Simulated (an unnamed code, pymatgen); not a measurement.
# What does Mn₂InMo₄ look like in a diffractometer?

```
sample
1.0
    3.5636301600     0.0000000000     0.0000000000
   -1.7818150800     3.0861942500     0.0000000000
    0.0000000000     0.0000000000    33.2445390000
In Mo Mn
3 12 6
Direct
0.00000000 0.00000000 0.00000000
0.66666667 0.33333333 0.33333333
0.33333333 0.66666667 0.66666667
0.00000000 0.00000000 0.73648000
0.33333333 0.66666667 0.93019000
0.00000000 0.00000000 0.86160000
0.33333333 0.66666667 0.80507000
0.66666667 0.33333333 0.06981000
0.00000000 0.00000000 0.26352000
0.66666667 0.33333333 0.19493000
0.00000000 0.00000000 0.13840000
0.33333333 0.66666667 0.40315000
0.66666667 0.33333333 0.59685000
0.33333333 0.66666667 0.52826000
0.66666667 0.33333333 0.47174000
0.66666667 0.33333333 0.89602000
0.66666667 0.33333333 0.77065000
0.33333333 0.66666667 0.22935000
0.33333333 0.66666667 0.10398000
0.00000000 0.00000000 0.56268000
0.00000000 0.00000000 0.43732000
```

A made-up structure: cell and coordinates come from a PBE relaxation of a made-up starting structure.

Predict the lines for Ag Kα (mean) X-rays, λ = 0.560885 Å, 1° to 30° (lines of intensity 1 or more), with isotropic B of 0.86 Å² (In), 1.12 Å² (Mo) and 1.35 Å² (Mn).

```csv
2θ (°),d (Å),I,hkl
2.900,11.0815,8.8,003
5.802,5.5408,1.5,006
8.708,3.6938,2.5,009
10.472,3.0730,8.9,101
11.125,2.8932,6.8,104
11.620,2.7704,2.0,0 0 12
12.443,2.5878,100.0,107
12.998,2.4777,31.5,018
14.245,2.2618,13.5,1 0 10
14.539,2.2163,11.1,0 0 15
14.925,2.1593,3.3,0 1 11
17.140,1.8820,13.1,0 1 14
18.111,1.7818,44.9,110
18.729,1.7236,10.2,1 0 16
19.549,1.6519,7.6,0 1 17
20.128,1.6049,1.3,119
20.965,1.5414,1.3,021
21.234,1.5221,1.4,1 0 19
21.571,1.4986,1.9,1 1 12
22.033,1.4676,16.2,027
22.357,1.4466,5.9,208
23.116,1.3997,2.6,0 2 10
23.302,1.3887,14.7,1 1 15
23.851,1.3572,3.9,1 0 22
24.743,1.3090,9.0,0 1 23
25.036,1.2939,3.5,2 0 14
26.168,1.2388,3.0,0 2 16
26.772,1.2114,2.3,2 0 17
28.667,1.1328,11.8,217
28.921,1.1231,4.7,128
29.319,1.1082,1.5,0 0 30
29.522,1.1007,1.9,2 1 10
```

The strongest lines are 107 at 12.44°, 110 at 18.11° and 018 at 13.00°. These are simulated lines (pymatgen; kinematic powder X-ray diffraction, neutral independent atoms without anomalous dispersion, Lorentz-polarisation factor of an unpolarised beam without monochromator). In this Laue class inequivalent planes fall at the same angle; a line is named by one strong member, which may differ between radiations.

Intensity goes as |F|² × multiplicity × Lorentz-polarisation factor, with F = Σ f exp(−B s²) × Σ exp 2πi(hx + ky + lz) over the elements, s = sin θ/λ (f in electrons):

| hkl | s (Å⁻¹) | In: f·T × phase sum | Mo: f·T × phase sum | Mn: f·T × phase sum | abs F | m | LP | I |
| --- | --- | --- | --- | --- | --- | --- | --- | --- |
| 107 | 0.193 | 38.80 × (3.00) | 32.20 × (9.25) | 18.31 × (5.56) | 516.0 | 6 | 167.3 | 100.0 |
| 018 | 0.202 | 38.19 × (3.00) | 31.64 × (9.36) | 17.95 × (-6.00) | 302.9 | 6 | 153.2 | 31.5 |
| 009 | 0.135 | 42.80 × (3.00) | 35.98 × (-3.99) | 20.78 × (5.52) | 99.6 | 2 | 344.0 | 2.6 |

For 107, |F| is 84 % of what all atoms in phase would give; for 009 it is 15 %.

Give the powder pattern for neutrons of λ = 2.52 Å (absorption by In left out), 2θ from 10° to 140° (the 25 strongest lines; isotropic B of 1.22 Å² (In), 1.3 Å² (Mo) and 1.46 Å² (Mn)).

```tsv
2θ (°)	d (Å)	I	hkl
26.289	5.5408	2.1	006
39.889	3.6938	7.6	009
48.413	3.0730	39.5	101
49.070	3.0343	31.4	012
51.635	2.8932	1.7	104
53.501	2.7993	8.1	015
58.274	2.5878	26.7	107
61.134	2.4777	80.9	018
67.708	2.2618	6.0	1 0 10
69.293	2.2163	26.7	0 0 15
84.058	1.8820	1.8	0 1 14
86.034	1.8469	3.5	0 0 18
90.006	1.7818	24.4	110
95.943	1.6963	1.4	116
99.419	1.6519	4.5	0 1 17
103.463	1.6049	10.4	119
109.654	1.5414	12.7	021
110.180	1.5365	10.3	202
111.747	1.5221	4.5	1 0 19
113.910	1.5031	3.1	205
118.310	1.4676	12.1	027
121.154	1.4466	39.2	208
128.372	1.3997	3.6	0 2 10
130.280	1.3887	100.0	1 1 15
136.376	1.3572	28.8	1 0 22
```

The strongest lines are 1 1 15 at 130.28°, 018 at 61.13° and 101 at 48.41°. Calculated with pymatgen: kinematic powder neutron diffraction, constant wavelength, bound coherent scattering lengths of natural elements, Lorentz factor 1/(sin² θ cos θ), nuclear scattering alone. In this Laue class inequivalent planes fall at the same angle; a line is named by one strong member, which may differ between radiations.

Intensity goes as |F|² × multiplicity × Lorentz factor, with F = Σ b exp(−B s²) × Σ exp 2πi(hx + ky + lz) over the elements, s = sin θ/λ (b in fm):

| hkl | s (Å⁻¹) | In: b·T × phase sum | Mo: b·T × phase sum | Mn: b·T × phase sum | abs F | m | L | I |
| --- | --- | --- | --- | --- | --- | --- | --- | --- |
| 1 1 15 | 0.360 | 3.47 × (3.00) | 5.67 × (11.07) | -3.09 × (-5.58) | 90.4 | 12 | 2.9 | 100.0 |
| 0 1 14 | 0.266 | 3.73 × (3.00) | 6.13 × (3.31) | -3.36 × (4.31) | 17.0 | 6 | 3.0 | 1.8 |
| 0 0 18 | 0.271 | 3.72 × (3.00) | 6.10 × (-6.24) | -3.35 × (4.15) | 40.9 | 2 | 2.9 | 3.5 |

For 1 1 15, |F| is 93 % of what all atoms in phase would give; for 0 1 14 it is 16 %.

Scattering powers: In Z = 49, b = 4.065 fm, Mo Z = 42, b = 6.715 fm and Mn Z = 25, b = -3.73 fm. Mn scatters neutrons with a negative length.

Natural In absorbs thermal neutrons strongly, which the calculation leaves out; a real measurement needs a thin or isotope-enriched sample.

What the underlying runs cost (Mn2InMo4), all on 4 threads of AMD EPYC 9B45 (Zen 5), shared host:

| program | run | level | atoms | k-mesh | cutoff | wall time |
| --- | --- | --- | --- | --- | --- | --- |
| pymatgen | X-ray powder pattern | – | – | – | – | 0.95 s |
| pymatgen | neutron powder pattern | – | – | – | – | 0.92 s |
| unnamed code | cell relaxation | PBE, spin-polarised | 7 | 9×9×9 | 420 eV | 2 min |

[Logs are printed without paths, hosts, clocks, repeated set-up lines and the standing remarks that a program may print on its own settings, such as how far it seeks lower states.]

[A formula made up here can match a known compound.]
